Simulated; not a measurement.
# Settings and their price: generalised stacking fault on (110) of a LiCl-LiBr solid solution (56 atoms)

The cell holds 56 atoms: 28 Li, 10 Br and 18 Cl. Cell: a = 7.448 Å, b = 5.266 Å, c = 26.415 Å, α = 90.0°, β = 83.9°, γ = 90.0°. It derives from LiCl and LiBr. Rock-salt LiCl lattice (a = 5.2663 Å, the value set for the mixture), cell with z along [110], 2 x 1 x 7 periods; the third cell vector is tilted by 0.750 of 1/2[1-10] and lengthened by 0.2 Å, so the cell holds one fault; displaced by a Gaussian of 0.01 Å; 10 of 28 Cl sites given to Br at random (lattice constant by Vegard's rule between LiCl and LiBr).

Geometry: as in the input.

Reference run: Kohn-Sham DFT, PBE, PAW (set soft_2), plane waves, cutoff 420 eV, k-mesh 2×3×1, fermi-dirac smearing of 0.05 eV.

- r.m.s. force component: 0.206 eV/Å
- pressure: 0.7676 GPa
- gap (highest filled to lowest empty level): 5.453 eV
- SCF cycles: 6
- time: 21 s on 4 threads of Intel Xeon 6975P-C (Granite Rapids), shared host

Q: Estimate how much each variant changes the results, and its time and memory.
- functional BLYP
- k-mesh 3×4×2
- dispersion D4
- support functions medium
- Γ point alone

Each row is set against the plane-wave reference (Kohn-Sham DFT, PBE, PAW (set soft_2), plane waves; r.m.s. force component 0.206 eV/Å). Energies are set beside the reference only for runs with its functional, potentials and electron count. Times are for 4 threads of Intel Xeon 6975P-C (Granite Rapids), shared host. The reference's time includes the DOS and grids, which some other runs skip.

| run | Δ force, r.m.s. (meV/Å) | share of r.m.s. force (%) | Δ energy (meV/atom) | Δ pressure (GPa) | Δ gap (eV) | cycles | time | host memory (GiB) |
| --- | --- | --- | --- | --- | --- | --- | --- | --- |
| reference | - | - | - | - | - | 6 | 21 s | 3.0 |
| functional BLYP | 7.4 | 3.59 | - | 1.51 | 0.120 | 7 | 19 s | 3.0 |
| k-mesh 3×4×2 | 0.207 | 0.100 | -0.666 | -0.0204 | 0.0011 | 6 | 61 s | 4.8 |
| dispersion D4 | 1.76 | 0.853 | - | -1.17 | 0 | 6 | 20 s | 3.0 |
| support functions medium | 0.09 | 0.0438 | -0.249 | 0.0012 | 6.0e-4 | 17 | 57 s | 1.6 |
| Γ point alone | 25.8 | 12.5 | -25.0 | -0.647 | -0.0045 | 6 | 2.9 s | 1.0 |

Among the changes of functional, dispersion, potentials or spin set against this reference, functional BLYP moves the forces most, by 7.4 meV/Å r.m.s. (3.6 %). Among numerical settings the force difference runs from 0.09 meV/Å (support functions medium) to 26 meV/Å (Γ point alone). At 56 atoms the run with support functions medium takes roughly 2.7 times the time of plane waves (whose run also made extra analyses, so the like-for-like ratio is larger), in 17 SCF cycles against 6. Differences between support functions and plane waves include what basis error the plane-wave run still has. The cell is under 6 Å thick along one periodic direction, so every atom has periodic images of itself close by, which move with it.

[Hosts, paths, dates, database ids (printed as entryN), source tags and the programs' standing remarks are cut or masked in the printed files.]
